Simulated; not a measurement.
## TlCl (model cell, started as NiAs type): phonons and vibrational spectra

Wanted: vibrations and spectra of TlCl (model cell, started as NiAs type); the cell is already relaxed. After the zone centre comes a 3×3×2 q mesh on a 9×9×6 k mesh.

Calculated with an electronic-structure code; DFT PBEsol, scalar-relativistic, plane waves, PAW; PAW set soft_1.

The structure was built from a prototype and need not be the compound's stable phase.

**1. The structure**

The structure is hexagonal, space group P6_3/mmc (No. 194). The conventional cell has a = 4.348 Å, b = 4.348 Å, c = 7.724 Å, α = 90.00°, β = 90.00°, γ = 120.00°. Tl has 6 Cl at 3.17 Å nearest. Cl has 6 Tl at 3.17 Å nearest. Farther neighbours and most contacts between anions are not listed.

**2. Modes at Γ**

The cell comes from relaxations at this level that are not shown. The zone centre comes first: it holds the modes that light can see, as far as symmetry allows. The response to a homogeneous field gives the Born charges and the dielectric tensor, and its change with displacement the Raman tensors.

The input, input.yaml:

```yaml
crystal:
  lattice:
    - [4.3475330596, 0.0, 0.0]
    - [-2.1737665298, 3.7650740734, 0.0]
    - [0.0, 0.0, 7.7244658152]
  atoms:
    - { symbol: Tl, position: [0.0, 0.0, 0.0] }
    - { symbol: Tl, position: [0.0, 0.0, 0.5] }
    - { symbol: Cl, position: [0.3333333333, 0.6666666667, 0.25] }
    - { symbol: Cl, position: [0.6666666667, 0.3333333333, 0.75] }
kpoints:
  mp_grid: { grid: [9, 9, 6] }
hamiltonian:
  xc: pbesol
  pseudopotentials: { kind: paw, paw: { folder: soft_1 }, xc_functional: pbe }
scf:
  occupations: { method: fixed }
output:
  eigenvalues: true
phonons:
  method: dfpt
  dielectric: true
  rigid_motions: translations
  raman: true
```

Run with:

```
$ dft run input.yaml --threads 4 --pin off --max-ram 10240MiB --backend cpu --events-out ev --progress --plain --runs-dir out
```

Numbers of over 12 decimals in the logs are rounded to 6 here.

What it wrote:

```text
Engine: dft, x86_64-unknown-linux-gnu
Pseudopotentials: kind: paw
Pseudopotential: Tl, paw, valence charge 13, recommended cutoff 420 eV (normal), soft_1/Tl.paw
Pseudopotential: Cl, paw, valence charge 7, recommended cutoff 420 eV (normal), soft_1/Cl.paw
Functional definition: PBEsol
  exchange = pbesol_x
  correlation = pbesol_c
Crystal: 4 atoms, lattice volume = 126.440 Å³
Basis set: ecut = 420 eV, 2467 PW (Γ), exchange–correlation on 60×60×108 points (8 copies of the dense FFT grid, shifted against one another)
Bands: 24, of which v1, the nominal top of the filled ones, is band 20 counted from 1 (19 counted from 0)
Symmetry: 24 space group operations
k-points: 140 of 486 (irreducible under 2 space group operations, time reversal used)
Non-local potential: Tl, projectors of the file, l = 0: 2, l = 1: 2, l = 2: 2, l = 3: 1
Non-local potential: Cl, projectors of the file, l = 0: 2, l = 1: 2, l = 2: 1
PAW form: soft (Blöchl's): semilocal exchange-correlation on the pseudo side does not see the compensation charge
PAW frozen core: Tl, regenerated for the run's functional, and the local potential with it (the file was generated under x = pbe(κ = 0.804, μ = 0.219515), c = pbe(β = 0.066725))
PAW frozen core: Cl, regenerated for the run's functional, and the local potential with it (the file was generated under x = pbe(κ = 0.804, μ = 0.219515), c = pbe(β = 0.066725))
PAW one-centre angular grid: Tl, 590 points (default); XC on 64 Gauss nodes
PAW one-centre angular grid: Cl, 110 points (default); XC on 64 Gauss nodes
Initial density: superposition of atomic densities (chi_scale 0.1, normalization cell, long waves kept (reshape's long-wave potential 0.00 eV rms))
Initial wavefunctions: pseudopotential atomic-orbital guess
Functional: x = pbesol(κ = 0.804, μ = 0.123457), c = pbesol(β = 0.046)
SCF iter   1: F=—  HF=-24721.966048 eV  |F-HF|=—  |Δ(HF+E_count)|=         —  Δρ=4.12e-2  dr2=4.00e0  ethr=3.10e-3  ⟨swp⟩=5.0  Hψ=13463  notcnv=0  defer=212
preconditioner: auto → Resta (q_TF=auto, 2.252 Å⁻¹)  ε∞=4.0  [insulator: Δε(μ)=1.031 eV  Ē_g=12.105 eV  n_scr=22 (ndim 8)  ℏωp=20.9 eV  f_vac=0.023  ε∞_Penn≈4.0]
SCF iter   2: F=—  HF=-24720.710897 eV  |F-HF|=—  |Δ(HF+E_count)|=    1.26e0  Δρ=1.05e-2  dr2=2.92e-1  ethr=3.10e-3  ⟨swp⟩=3.0  Hψ=8005  notcnv=0  defer=221
SCF iter   3: F=—  HF=-24720.612889 eV  |F-HF|=—  |Δ(HF+E_count)|=   9.80e-2  Δρ=4.64e-3  dr2=4.51e-2  ethr=7.31e-4  ⟨swp⟩=3.8  Hψ=7441  notcnv=0  defer=275
SCF iter   4: F=—  HF=-24720.602054 eV  |F-HF|=—  |Δ(HF+E_count)|=   1.08e-2  Δρ=9.22e-4  dr2=2.22e-3  ethr=1.13e-4  ⟨swp⟩=3.1  Hψ=6180  notcnv=0  defer=278
SCF iter   5: F=—  HF=-24720.603156 eV  |F-HF|=—  |Δ(HF+E_count)|=   1.10e-3  Δρ=3.70e-4  dr2=2.81e-4  ethr=5.55e-6  ⟨swp⟩=2.0  Hψ=4822  notcnv=0  defer=278
SCF iter   6: F=—  HF=-24720.603686 eV  |F-HF|=—  |Δ(HF+E_count)|=   5.30e-4  Δρ=7.41e-5  dr2=9.92e-6  ethr=7.02e-7  ⟨swp⟩=2.0  Hψ=4870  notcnv=0  defer=278
SCF iter   7: F=—  HF=-24720.603720 eV  |F-HF|=—  |Δ(HF+E_count)|=   3.42e-5  Δρ=1.84e-5  dr2=4.42e-7  ethr=2.48e-8  ⟨swp⟩=2.0  Hψ=5883  notcnv=0  defer=98
SCF iter   8: F=—  HF=-24720.603719 eV  |F-HF|=—  |Δ(HF+E_count)|=   8.50e-7  Δρ=3.95e-6  dr2=1.87e-8  ethr=1.10e-9  ⟨swp⟩=2.1  Hψ=6098  notcnv=0  defer=5
SCF iter   9: F=—  HF=-24720.603719 eV  |F-HF|=—  |Δ(HF+E_count)|=   2.15e-8  Δρ=5.57e-7  dr2=5.92e-10  ethr=4.67e-11  ⟨swp⟩=2.0  Hψ=5884  notcnv=0  defer=5
SCF iter  10: F=-24720.603719 eV  HF=-24720.603719 eV  |F-HF|=1.82e-11  |Δ(HF+E_count)|=   1.01e-9  Δρ=1.43e-7  dr2=3.75e-11  ethr=1.00e-12  ⟨swp⟩=9.5  Hψ=22699  notcnv=0
SCF 1 converged in 10 iterations: F = -24720.603719 eV  dr2 = 3.75e-11
  greatest PAW one-centre occupation: 0.967 electrons in one spin orbital (limit 2), on the Tl atom at site 0 (counted from 0), in its partial waves of l = 2
NSCF: frozen V_eff on 4 k-points
DFPT response loops at Γ: preconditioner auto → Resta (q_TF=auto, 2.252 Å⁻¹)  ε∞=5.8 (no band partly filled); β = 1.00, the filter's whole step (`scf.mixing.beta` (0.50) is not read by the response loops at its default; to damp them type it under 1.00, their step now; it binds the ground state too); Broyden in place of MSR1
── the response to a field inside a basis, on 10×10×6 k-points: an SCF that follows is theirs, and a resumed run solves both again ──
Bands: 21, of which v1, the nominal top of the filled ones, is band 20 counted from 1 (19 counted from 0)
k-points: 90
Initial density: handed on by an earlier stage of this run
Initial wavefunctions: pseudopotential atomic-orbital guess (no wavefunctions were taken with the density)
Eigensolver: Dense (90 Hₖ)
SCF iter   1: F=—  HF=-24720.594980 eV  |F-HF|=—  |Δ(HF+E_count)|=         —  Δρ=9.87e-5  dr2=2.26e-6  ethr=1.00e-1
preconditioner: auto → Resta (q_TF=auto, 2.252 Å⁻¹)  ε∞=5.0  [insulator: Δε(μ)=1.881 eV  Ē_g=10.509 eV  n_scr=22 (ndim 8)  ℏωp=20.9 eV  f_vac=0.070  ε∞_Penn≈5.0]
SCF iter   2: F=—  HF=-24720.594982 eV  |F-HF|=—  |Δ(HF+E_count)|=   2.04e-6  Δρ=5.08e-5  dr2=5.73e-7  ethr=5.65e-9
SCF iter   3: F=—  HF=-24720.594983 eV  |F-HF|=—  |Δ(HF+E_count)|=   9.09e-7  Δρ=5.33e-6  dr2=1.16e-8  ethr=1.43e-9
SCF iter   4: F=—  HF=-24720.594983 eV  |F-HF|=—  |Δ(HF+E_count)|=   1.01e-8  Δρ=8.12e-7  dr2=7.93e-10  ethr=2.91e-11
SCF iter   5: F=-24720.594983 eV  HF=-24720.594983 eV  |F-HF|=5.82e-11  |Δ(HF+E_count)|=  6.37e-10  Δρ=1.41e-7  dr2=3.57e-11  ethr=1.98e-12
SCF 1 converged in 5 iterations: F = -24720.594983 eV  dr2 = 3.57e-11
  greatest PAW one-centre occupation: 0.967 electrons in one spin orbital (limit 2), on the Tl atom at site 1 (counted from 0), in its partial waves of l = 2
DFPT response loops at Γ: preconditioner auto → Resta (q_TF=auto, 2.252 Å⁻¹)  ε∞=5.6 (no band partly filled); β = 1.00, the filter's whole step (`scf.mixing.beta` (0.50) is not read by the response loops at its default; to damp them type it under 1.00, their step now; it binds the ground state too); Broyden in place of MSR1
DFPT response loops at Γ: mixed as the last ones told, above
SCF converged after 10 iterations
Free energy (F): -24720.603719 eV
Harris-Foulkes:  -24720.603719 eV  (|F-HF|=1.82e-11)
Internal energy: -24720.603719 eV  (E = F + TS)
E sigma→0 (E₀):  -24720.603719 eV
Fermi energy:    4.544130 eV
--- Per-component energies (eV) ---
  E_band       = -122.565254
  E_kinetic    = 834.362276
  E_local      = -2512.751987  (includes V_loc(G=0)·N_el)
  E_nonlocal   = 699.488129
  E_hartree    = 909.370572
  E_xc         = -582.959028
  E_vxc        = -479.619916  (∫ρ·V_xc dr)
  E_paw        = -21355.259902  (= ΣΔE_a)
  E_vpaw       = -482.785140  (= ΣTr[D̂ρ^β])
  E_aug_tail   = 0.000133  (compensation charges beyond the density's cutoff)
  E_ewald      = -2713.087442
  E_core_change = 0.233530  (= ΣΔE_core)
  E_smearing   = -0.000000  (= −TS)
  E_closure    = -0.000000  (closes the sum)
  Σ components = -24720.603719   (vs F -24720.603719, Δ=0.00e0)
--- Band table (eV; the first three rows and the last of 140) ---
  k-point 0: bands = [... 16 lower, 2.3413, 2.5480, 2.5480, 4.5441, 6.3251, 9.8000, 9.8000, 10.6218]
  k-point 1: bands = [... 16 lower, 2.3556, 2.5346, 2.5346, 4.2663, 6.6905, 9.8304, 9.8304, 10.5232]
  k-point 2: bands = [... 16 lower, 2.4976, 2.4976, 2.6341, 3.7272, 7.4892, 9.6031, 9.9250, 9.9250]
  k-point 139: bands = [... 16 lower, 2.1192, 2.1192, 3.3763, 3.3763, 7.7867, 7.7867, 9.1865, 9.1865]
--- Phonons (Γ-DFPT): 4 representative perturbations + reference, on 140 of 486 k-points (Σ response iterations 12) ---
  k mesh reduced under 2 symmetry operations, with k and −k counted as one. Each operation leaves every solved perturbation unchanged. A smaller set is not considered because the run solves the response to a homogeneous field
  ASR residual: 9.434e-5 → 0.000e0 eV/Å²; symmetrization residual: 2.381e-5 eV/Å²
  ASR residual per site (eV/Å²): 9.43e-5 9.43e-5 5.75e-5 5.75e-5
  Γ frequencies (cm⁻¹): 0.00 0.00 0.00 26.53 26.53 70.43 73.12 79.75 79.75 108.62 108.62 160.64
  ε∞ (high-frequency dielectric tensor):
        4.370506     0.000000     0.000000
        0.000000     4.370506     0.000000
        0.000000     0.000000     5.064358
  ε⁰ (static dielectric tensor: ions relaxed, cell fixed):
       16.906345     0.000000    -0.000000
        0.000000    16.906345    -0.000000
       -0.000000    -0.000000    28.266619
  ε⁰ − ε∞ (ionic part):
       12.535839     0.000000    -0.000000
        0.000000    12.535839    -0.000000
       -0.000000    -0.000000    23.202261
  softest optical mode at Γ: 26.53 cm⁻¹; the repairs (sum rule, projections) moved no ω² at Γ by more than (1.62 cm⁻¹)²
  Born effective charges Z* (e; rows j = field, columns β = displacement):
    site 0:
         1.75905    0.00000   -0.00000
         0.00000    1.75905   -0.00000
         0.00000   -0.00000    2.11365
    site 1:
         1.75905    0.00000    0.00000
         0.00000    1.75905    0.00000
        -0.00000    0.00000    2.11365
    site 2:
        -1.75905   -0.00000   -0.00000
        -0.00000   -1.75905    0.00000
         0.00000    0.00000   -2.11365
    site 3:
        -1.75905    0.00000   -0.00000
         0.00000   -1.75905    0.00000
         0.00000    0.00000   -2.11365
  Z* charge neutrality: 3.141e-3 e pre-enforcement
  solved inside a basis spanned on kpoints, on 10×10×6 k-points transformed towards the longest dipole: ε∞ is read to err by 1.8e-2, Z* by 1.7e-2 e (field_mesh: kpoints solves on kpoints); Z* is corrected for what the basis lacks
  Raman tensors (in the event stream and the table raman_tensors.tsv): an entry may err by 3.8e-3 Å², one of the second-order susceptibility by 4.4e-20 pm/V (basis, points and sum rule); their sum over the sites missed zero by 8.882e-16 Å² ahead of its enforcement
  optical modes at Γ without the LO–TO term, one row a degenerate level:
      ω (cm⁻¹)  modes    IR ((D/Å)²/amu)  static Raman (Å⁴/amu)  depolarisation
         26.53      2             0.0000                 0.0000               —
         70.43      1             6.8235                 0.0000               —
         73.12      1             0.0000                 0.0000               —
         79.75      2             9.4521                 0.0000               —
        108.62      2             0.0000               149.0685           0.750
        160.64      1             0.0000                 0.0000               —
  optical modes at Γ + LO–TO along q̂ = [1.0000, 0.0000, 0.0000]:
      ω (cm⁻¹)  modes    IR ((D/Å)²/amu)  static Raman (Å⁴/amu)  depolarisation
         26.53      2             0.0000                 0.0000               —
         70.43      1             6.8235                 0.0000               —
         73.12      1             0.0000                 0.0000               —
         79.75      1             4.7261                 0.0000               —
        108.62      2             0.0000               149.0685           0.750
        156.84      1             4.7261                 0.0000               —
        160.64      1             0.0000                 0.0000               —
  optical modes at Γ + LO–TO along q̂ = [0.0000, 1.0000, 0.0000]:
      ω (cm⁻¹)  modes    IR ((D/Å)²/amu)  static Raman (Å⁴/amu)  depolarisation
         26.53      2             0.0000                 0.0000               —
         70.43      1             6.8235                 0.0000               —
         73.12      1             0.0000                 0.0000               —
         79.75      1             4.7261                 0.0000               —
        108.62      2             0.0000               149.0685           0.750
        156.84      1             4.7261                 0.0000               —
        160.64      1             0.0000                 0.0000               —
  optical modes at Γ + LO–TO along q̂ = [0.0000, 0.0000, 1.0000]:
      ω (cm⁻¹)  modes    IR ((D/Å)²/amu)  static Raman (Å⁴/amu)  depolarisation
         26.53      2             0.0000                 0.0000               —
         73.12      1             0.0000                 0.0000               —
         79.75      2             9.4521                 0.0000               —
        108.62      2             0.0000               149.0685           0.750
        160.64      1             0.0000                 0.0000               —
        166.40      1             6.8235                 0.0000               —
```

It took 3.9 min on 4 threads of Intel Xeon Platinum 8488C (Sapphire Rapids), shared host; peak memory 2.3 GiB; 15 min of CPU time.

In the SCF lines HF is the Harris–Foulkes energy and dr2 the Hartree energy of the density residual, in eV; the loop may stop once dr2 is under the threshold and the program's other checks hold. Hψ counts applications of the Hamiltonian.

This step gave:

```yaml
gap_on_the_k_mesh: 1.781 eV
volume_per_atom: 31.61 Å³
sum_rule_residual_before_enforcement: 9.43e-5 eV/Å²
miss_of_the_charge_sum_rule: 0.003141 e
estimated_error_of_the_dielectric_tensor: 0.01760
estimated_error_of_the_born_charges: 0.01733 e
point_group: 6/mmm
highest_optical_mode_at_the_zone_centre_no_lo_to_term: 160.6 cm⁻¹
lowest_optical_zone_centre_mode: 26.53 cm⁻¹
mean_high_frequency_dielectric_constant: 4.602
largest_born_charge_third_of_the_trace: 1.877 e
mean_static_dielectric_constant: 20.69
top_of_the_zone_centre_spectrum_with_the_field: 166.4 cm⁻¹
```

Without the LO-TO term. Patterns of degenerate modes are one choice out of their space. Modes at Γ, with each element's share of the kinetic energy:

```csv
mode,frequency (cm⁻¹),symmetry,Tl %,Cl %
1,0.0,acoustic,85,15
2,0.0,acoustic,85,15
3,0.0,acoustic,85,15
4,26.5,E2u,100,0
5,26.5,E2u,100,0
6,70.4,A2u,15,85
7,73.1,B2u,100,0
8,79.8,E1u,15,85
9,79.8,E1u,15,85
10,108.6,E2g,0,100
11,108.6,E2g,0,100
12,160.6,B1g,0,100
```

Displacements in mode 5 (26.5 cm⁻¹), the largest set to 1:
```
Tl1 -1.00 -0.15  0.00
Tl2  1.00  0.15  0.00
Cl3  0.00  0.00  0.00
Cl4  0.00  0.00  0.00
```

Displacements in mode 12 (160.6 cm⁻¹), the largest set to 1:
```
Tl1  0.00  0.00  0.00
Tl2  0.00  0.00  0.00
Cl3  0.00  0.00  1.00
Cl4  0.00  0.00 -1.00
```

Optical modes at the zone centre, without and with the macroscopic field of the longitudinal modes; each column is sorted by frequency, so a row need not hold one and the same mode. Modes with and without the field, by row:

```csv
rank among optical modes,no field (cm⁻¹),"q along (1, 0, 0) (cm⁻¹)","q along (0, 0, 1) (cm⁻¹)"
1,26.5,26.5,26.5
2,26.5,26.5,26.5
3,70.4,70.4,73.1
4,73.1,73.1,79.8
5,79.8,79.8,79.8
6,79.8,108.6,108.6
7,108.6,108.6,108.6
8,108.6,156.8,160.6
9,160.6,160.6,166.4
```

Born charge (rows field, columns displacement) (e), principal values of the symmetric part by kind of site:

```csv
atom,atoms with these values,low,middle,high,mean
Tl1,2,1.76,1.76,2.11,1.88
Cl3,2,-2.11,-1.76,-1.76,-1.88
```

In full for Tl1:

```
1.76 0.00 0.00
0.00 1.76 0.00
0.00 0.00 2.11
```

High-frequency dielectric tensor:

```
4.37 0.00 0.00
0.00 4.37 0.00
0.00 0.00 5.06
```

Static dielectric tensor (ions relaxed, fixed cell):

```
16.91  0.00  0.00
 0.00 16.91  0.00
 0.00  0.00 28.27
```

Transverse modes. Lines of the infrared spectrum (strongest = 100):

```csv
position (cm⁻¹),label,relative intensity
26,E2u,0.0
70,A2u,72
73,B2u,0.0
80,E1u,100
109,E2g,0.0
161,B1g,0.0
```

Activity x (w_L - w)^4 (n + 1)/w, 532 nm, 300 K; the tensors are static ones, while 532 nm light lies above the computed direct gap, where resonance would change the heights; modes without the macroscopic field alone. Lines of the Raman spectrum (strongest = 100):

```csv
position (cm⁻¹),label,relative intensity
26,E2u,0.0
70,A2u,0.0
73,B2u,0.0
80,E1u,0.0
109,E2g,100
161,B1g,0.0
```

Before it was imposed, the acoustic sum rule was missed by 9.4e-5 eV/Å² and the charge sum rule by 0.0031 e. Small misses are needed for a sound result but don't prove that mesh and cutoff are converged. The lowest optical mode is real, 26.5 cm⁻¹.

[end of part 1 of 2]

[Logs are printed without paths, hosts, clocks, repeated set-up lines and the standing remarks that a program may print on its own settings, such as how far it seeks lower states.]

[Hosts, paths, dates, database ids (printed as entryN), source tags and the programs' standing remarks are cut or masked in the printed files.]
